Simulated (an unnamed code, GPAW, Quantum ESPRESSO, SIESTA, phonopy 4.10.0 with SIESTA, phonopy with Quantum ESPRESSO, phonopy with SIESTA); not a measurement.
# KAg (Pm-3m): zone-centre modes from displaced atoms, part 2 of 2

Aim: the zone-centre modes of KAg (Pm-3m) from the forces on displaced atoms, in more than one program.

Quantum ESPRESSO 7.5; DFT LDA, scalar-relativistic, plane waves, JTH PAW pseudopotentials (first level; the others are named where they enter).

So far. Step 5 (From forces to phonons, Quantum ESPRESSO LDA (own cell)): The lowest optical mode at Γ lies at 117 cm⁻¹. Step 6 (Forces on displaced atoms, SIESTA LDA SZP): The largest force component is 0.039 eV/Å.

The structure was built from a prototype and need not be the compound's stable phase.

**7. From forces to phonons, SIESTA LDA SZP**

Level of this step: DFT LDA, numerical atomic orbitals (SZP), PseudoDojo norm-conserving pseudopotentials converted to PSML (phonopy 4.10.0 with SIESTA).

Input file phonons.py:

```python
import numpy as np
import phonopy

ph = phonopy.load('phonopy_disp.yaml', produce_fc=False, is_nac=False)
f = np.load('forces.npy')
ph.forces = f - f.mean(axis=1, keepdims=True)
ph.produce_force_constants()
ph.symmetrize_force_constants()
ph.run_qpoints([[0, 0, 0]])
print('THz', np.round(ph.qpoints.frequencies[0], 3))
ph.set_irreps([0, 0, 0], degeneracy_tolerance=0.05)
ph.show_irreps()
```

Started as:

```bash
python phonons.py
```

What it wrote:

```text
THz [-0.     0.     0.     4.088  4.088  4.088]

-------------------------------
  Irreducible representations
-------------------------------
q-point: [0. 0. 0.]
Point group: m-3m
Point group at q-point: m-3m

Original rotation matrices:

     1         2         3         4         5         6
 --------  --------  --------  --------  --------  --------
  1  0  0  -1  0  0   0 -1  0   0  1  0  -1  0  0   1  0  0
  0  1  0   0 -1  0   1  0  0  -1  0  0   0 -1  0   0  1  0
  0  0  1   0  0 -1   0  0  1   0  0 -1   0  0  1   0  0 -1

     7         8         9        10        11        12
 --------  --------  --------  --------  --------  --------
  0  1  0   0 -1  0   1  0  0  -1  0  0   0 -1  0   0  1  0
 -1  0  0   1  0  0   0 -1  0   0  1  0  -1  0  0   1  0  0
  0  0  1   0  0 -1   0  0 -1   0  0  1   0  0 -1   0  0  1

    13        14        15        16        17        18
 --------  --------  --------  --------  --------  --------
 -1  0  0   1  0  0   0  1  0   0 -1  0   0  0  1   0  0 -1
  0  1  0   0 -1  0   1  0  0  -1  0  0   1  0  0  -1  0  0
  0  0 -1   0  0  1   0  0 -1   0  0  1   0  1  0   0 -1  0

    19        20        21        22        23        24
 --------  --------  --------  --------  --------  --------
  0  0  1   0  0 -1   0  0  1   0  0 -1   0  0  1   0  0 -1
  0 -1  0   0  1  0  -1  0  0   1  0  0   0  1  0   0 -1  0
  1  0  0  -1  0  0   0 -1  0   0  1  0  -1  0  0   1  0  0

    25        26        27        28        29        30
 --------  --------  --------  --------  --------  --------
  0  0 -1   0  0  1   0  0 -1   0  0  1   0  0 -1   0  0  1
  1  0  0  -1  0  0   0 -1  0   0  1  0  -1  0  0   1  0  0
  0 -1  0   0  1  0  -1  0  0   1  0  0   0  1  0   0 -1  0

    31        32        33        34        35        36
 --------  --------  --------  --------  --------  --------
  0  0 -1   0  0  1   0  1  0   0 -1  0   1  0  0  -1  0  0
[...]
37        38        39        40        41        42
 --------  --------  --------  --------  --------  --------
[...]
43        44        45        46        47        48
 --------  --------  --------  --------  --------  --------
[...]
Transformation matrix:

 1.000  0.000  0.000
 0.000  1.000  0.000
 0.000  0.000  1.000

Rotation matrices after transformation matrix:

     E         i        C4        S4       C4^2       sgh
 --------  --------  --------  --------  --------  --------
[...]
C4        S4       C4^2       sgh       C2        sgd
 --------  --------  --------  --------  --------  --------
[...]
C4^2       sgh       C2        sgd       C3        S6
 --------  --------  --------  --------  --------  --------
[...]
C2        sgd       C3        S6        C4        S4
 --------  --------  --------  --------  --------  --------
[...]
C3        S6        C2        sgd       C3        S6
 --------  --------  --------  --------  --------  --------
[...]
C4        S4        C3        S6        C4        S4
 --------  --------  --------  --------  --------  --------
[...]
0  1  0   0 -1  0   0  0  1   0  0 -1   0  0  1   0  0 -1
  1  0  0  -1  0  0   1  0  0  -1  0  0   0 -1  0   0  1  0

    C3        S6        C2        sgd       C3        S6
 --------  --------  --------  --------  --------  --------
  0 -1  0   0  1  0  -1  0  0   1  0  0   0 -1  0   0  1  0
  0  0  1   0  0 -1   0  0  1   0  0 -1   0  0 -1   0  0  1
 -1  0  0   1  0  0   0  1  0   0 -1  0   1  0  0  -1  0  0

    C2        sgd       C3        S6        C4        S4
 --------  --------  --------  --------  --------  --------
 -1  0  0   1  0  0   0  1  0   0 -1  0   1  0  0  -1  0  0
  0  0 -1   0  0  1   0  0 -1   0  0  1   0  0 -1   0  0  1
  0 -1  0   0  1  0  -1  0  0   1  0  0   0  1  0   0 -1  0

Character table:

  1 (  -0.000): T1u
    ( 3,   0.0) ( 3, 180.0) ( 1,   0.0) ( 1, 180.0) ( 1, 180.0) ( 1,   0.0)
    ( 1,   0.0) ( 1, 180.0) ( 1, 180.0) ( 1,   0.0) ( 1, 180.0) ( 1,   0.0)
    ( 1, 180.0) ( 1,   0.0) ( 1, 180.0) ( 1,   0.0) ( 0,   0.0) ( 0,   0.0)
    ( 1, 180.0) ( 1,   0.0) ( 0,   0.0) ( 0,   0.0) ( 1,   0.0) ( 1, 180.0)
    ( 0,   0.0) ( 0,   0.0) ( 1, 180.0) ( 1,   0.0) ( 0,   0.0) ( 0,   0.0)
    ( 1,   0.0) ( 1, 180.0) ( 0,   0.0) ( 0,   0.0) ( 1,   0.0) ( 1, 180.0)
    ( 0,   0.0) ( 0,   0.0) ( 1, 180.0) ( 1,   0.0) ( 0,   0.0) ( 0,   0.0)
    ( 1, 180.0) ( 1,   0.0) ( 0,   0.0) ( 0,   0.0) ( 1,   0.0) ( 1, 180.0)

  4 (   4.088): T1u
    ( 3,   0.0) ( 3, 180.0) ( 1,   0.0) ( 1, 180.0) ( 1, 180.0) ( 1,   0.0)
    ( 1,   0.0) ( 1, 180.0) ( 1, 180.0) ( 1,   0.0) ( 1, 180.0) ( 1,   0.0)
    ( 1, 180.0) ( 1,   0.0) ( 1, 180.0) ( 1,   0.0) ( 0,   0.0) ( 0,   0.0)
    ( 1, 180.0) ( 1,   0.0) ( 0,   0.0) ( 0,   0.0) ( 1,   0.0) ( 1, 180.0)
    ( 0,   0.0) ( 0,   0.0) ( 1, 180.0) ( 1,   0.0) ( 0,   0.0) ( 0,   0.0)
    ( 1,   0.0) ( 1, 180.0) ( 0,   0.0) ( 0,   0.0) ( 1,   0.0) ( 1, 180.0)
    ( 0,   0.0) ( 0,   0.0) ( 1, 180.0) ( 1,   0.0) ( 0,   0.0) ( 0,   0.0)
    ( 1, 180.0) ( 1,   0.0) ( 0,   0.0) ( 0,   0.0) ( 1,   0.0) ( 1, 180.0)
```

Numbers from this step:

```yaml
highest_optical_zone_centre_mode_no_lo_to_term: 136.4 cm⁻¹
lowest_optical_zone_centre_mode: 136.4 cm⁻¹
```

No LO-TO term; unit eigenvectors of the mass-weighted matrix. The modes at Γ (shares of kinetic energy by element, %):

| mode | frequency (cm⁻¹) | symmetry | Ag % | K % |
| --- | --- | --- | --- | --- |
| 1 | 0.0 | T1u | 73 | 27 |
| 2 | 0.0 | T1u | 73 | 27 |
| 3 | 0.0 | T1u | 73 | 27 |
| 4 | 136.4 | T1u | 27 | 73 |
| 5 | 136.4 | T1u | 27 | 73 |
| 6 | 136.4 | T1u | 27 | 73 |

The highest optical mode goes from 117 cm⁻¹ in the first level to 136 cm⁻¹ in the same cell.

**8. Side by side: Quantum ESPRESSO LDA JTH PAW 40 (own cell) and SIESTA LDA SZP**

Both runs label their modes, so like is set beside like.

Numbers from this step:

```
root-mean-square difference : 19.67 cm⁻¹
largest difference          : 19.67 cm⁻¹
```

Optical modes, paired by symmetry label. Frequencies side by side, by row:

| q (reciprocal lattice) | mode | Quantum ESPRESSO LDA JTH PAW 40 (own cell) (cm⁻¹) | SIESTA LDA SZP (cm⁻¹) |
| --- | --- | --- | --- |
| 0 0 0 | 4 | 116.7 | 136.4 |
| 0 0 0 | 5 | 116.7 | 136.4 |
| 0 0 0 | 6 | 116.7 | 136.4 |

The largest difference on the solved modes is 19.7 cm⁻¹, 17 % of the first level's highest frequency, on a mode that goes from 117 to 136 cm⁻¹. With one functional a miss of this size is no scatter between programs: it points to the atomic-orbital basis or the pseudopotentials of the second run.

**9. Forces on displaced atoms, GPAW LDA dzp**

Atomic orbitals (dzp) on a grid make a smaller and less complete basis than plane waves.

This step: DFT LDA, scalar-relativistic, numerical atomic orbitals (dzp), GPAW PAW setups (GPAW 26.7.0).

Input file forces.py:

```python
import os
import numpy as np
from ase.io import read, write
from gpaw import GPAW, FermiDirac
from glob import glob
from ase.parallel import parprint, world

def calculator(label):
    return GPAW(mode='lcao', basis='dzp', h=0.14, xc='LDA', kpts={'size': (12, 12, 12), 'gamma': True},
                occupations=FermiDirac(0.1), convergence={'density': 1e-7}, maxiter=200, txt=label + '.txt')

forces = []
for name in sorted(glob('POSCAR-*')):
    atoms = read(name, format='vasp')
    atoms.calc = calculator(name.replace('POSCAR', 'disp'))
    forces.append(atoms.get_forces())
    parprint(name, 'energy', round(atoms.get_potential_energy(), 6), 'eV  largest force', round(float(abs(forces[-1]).max()), 5), 'eV/A', flush=True)
if world.rank == 0:
    np.save('forces.npy', np.array(forces))
```

Input file POSCAR:

```
Ag K 
 1.0000000000000000
     3.8572490000000017    0.0000000000000000    0.0000000000000000
     0.0000000000000000    3.8572490000000017    0.0000000000000000
     0.0000000000000000    0.0000000000000000    3.8572490000000017
 Ag  K  
   1   1
Direct
  0.0000000000000000  0.0000000000000000  0.0000000000000000
  0.5000000000000000  0.5000000000000000  0.5000000000000000
```

Input file displace.py:

```python
import phonopy
from phonopy.interface.calculator import read_crystal_structure, write_supercells_with_displacements

cell, info = read_crystal_structure('POSCAR', interface_mode='vasp')
ph = phonopy.Phonopy(cell, supercell_matrix=[1, 1, 1], primitive_matrix='P')
ph.generate_displacements(distance=0.02)
write_supercells_with_displacements('vasp', ph.supercell, ph.supercells_with_displacements)
ph.save('phonopy_disp.yaml')
print(len(ph.supercells_with_displacements), 'displaced supercells of', len(ph.supercell), 'atoms')
```

Started as:

```bash
python displace.py
mpirun -n 4 gpaw python forces.py
```

What it wrote:

```text
POSCAR-001 energy -4.048057 eV  largest force 0.02028 eV/A
```

The run was cut off at its time limit.

The time allotted to this level ran out, so this level gives no phonons.

**10. The ladder**

Results are set side by side.

Optical modes at the zone centre, no LO-TO term. Levels:

| level | volume (Å³/atom) | highest (cm⁻¹) | median (cm⁻¹) | lowest optical (cm⁻¹) | imaginary modes |
| --- | --- | --- | --- | --- | --- |
| Quantum ESPRESSO LDA JTH PAW 40 (own cell) | 28.7 | 116.7 | 116.7 | 116.7 | 0 |
| SIESTA LDA SZP | 28.7 | 136.4 | 136.4 | 136.4 | 0 |

The highest mode spans 116.7 to 136.4 cm⁻¹ over the rows.

**11. Summary of results**

| Quantity | Value |
| --- | --- |
| space group after relaxation | Pm-3m |
| highest and lowest optical mode, Quantum ESPRESSO LDA JTH PAW 40 (own cell) | 117 and 117 cm⁻¹ |
| highest and lowest optical mode, SIESTA LDA SZP | 136 and 136 cm⁻¹ |
| highest optical zone-centre mode (no LO-TO term) (first level) | 116.7 cm⁻¹ |

With Quantum ESPRESSO LDA the optical modes of KAg at the zone centre lie at 117 cm⁻¹, so it is stable at Γ. In the first level's cell, SIESTA LDA SZP misses Quantum ESPRESSO LDA JTH PAW 40 by 17 % of its highest frequency (root mean square). The levels ran on unlike k meshes (10×10×10 and 12×12×12), which enters the differences in a metal. No phonons were obtained from GPAW LDA dzp. No row of the table has an imaginary mode at the zone centre; other wavevectors were not solved. These are harmonic frequencies at zero temperature: anharmonic shifts and linewidths and thermal expansion are left out. In a metal the frequencies hang on the k mesh and the smearing, most of all near Kohn anomalies. The unnamed code's run uses PAW files made for PBE under another functional. The structure is a hypothetical one, built on a prototype. The electrons are smeared by 0.1 eV in the forces, which acts like an electron temperature; in a metal or semimetal, modes can move by several per cent with it and with the k mesh.

[Host names and launcher messages were left out of these logs when they were recorded.]

[Logs are printed without paths, hosts, clocks, repeated set-up lines and the standing remarks that a program may print on its own settings, such as how far it seeks lower states.]

[Hosts, paths, dates, database ids (printed as entryN), source tags and the programs' standing remarks are cut or masked in the printed files.]
